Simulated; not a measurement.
# Calculated records

**The 1T-FeClI bilayer (AA) between two gates**

The cell holds 6 atoms: 2 I, 2 Fe and 2 Cl. Cell: a = 3.684 Å, b = 3.684 Å, c = 47.496 Å, α = 90.0°, β = 90.0°, γ = 120.0°. Regions: layer 1: 1T-FeClI, 3 atoms (1 I, 1 Fe and 1 Cl); layer 2: 1T-FeClI, 3 atoms (1 I, 1 Fe and 1 Cl). Vacuum lies along c.

```
method                                   : plane-wave DFT, PBEsol-D3(BJ), built-in PAW (and 1 further level or step)
program                                  : unnamed code
settings of one run                      : cutoff 420 eV, 24×24×1 k-mesh, Fermi-Dirac occupations, smearing width 0.05 eV, collinear spin, 2 layers, stack 1T-FeClI bilayer (AA), gates two, opposite, displacement field 0, PAW set soft 2, distance from the layer to a gate 4.5 Å, starting moments 0.19 3.34 0.13 -0.2 -3.38 -0.14 μB
cost                                     : 9 runs, 21 min in all on 8 threads of Arm Neoverse V2, shared host (the runs of this entry)
notes                                    : The run is spin-polarised, with a total moment of -0.06 μB a cell (absolute 7.98). The program’s warnings: dispersion switch in reach and xc potential rough in thin density. Spin-orbit coupling is left out, which matters for the bands of elements this heavy.
gap with uncharged gates                 : none
electrostatic distance between the gates : 7.35 Å
geometric distance between the gates     : 18.0 Å
gap at 3.62 V/nm                         : none
```

The stack has no gap, with or without a field of 3.6 V/nm. The layers screen the field: the voltage is that of a vacuum gap 10.6 Å narrower than the real distance.

[Logs are printed without paths, hosts, clocks, repeated set-up lines and the standing remarks that a program may print on its own settings, such as how far it seeks lower states.]

[Hosts, paths, dates, database ids (printed as entryN), source tags and the programs' standing remarks are cut or masked in the printed files.]

[Maps of the electrostatic potential energy from the program leave out the sawtooth potential of an applied field or a dipole correction, so their vacuum need not be flat; planar profiles and work functions include it.]
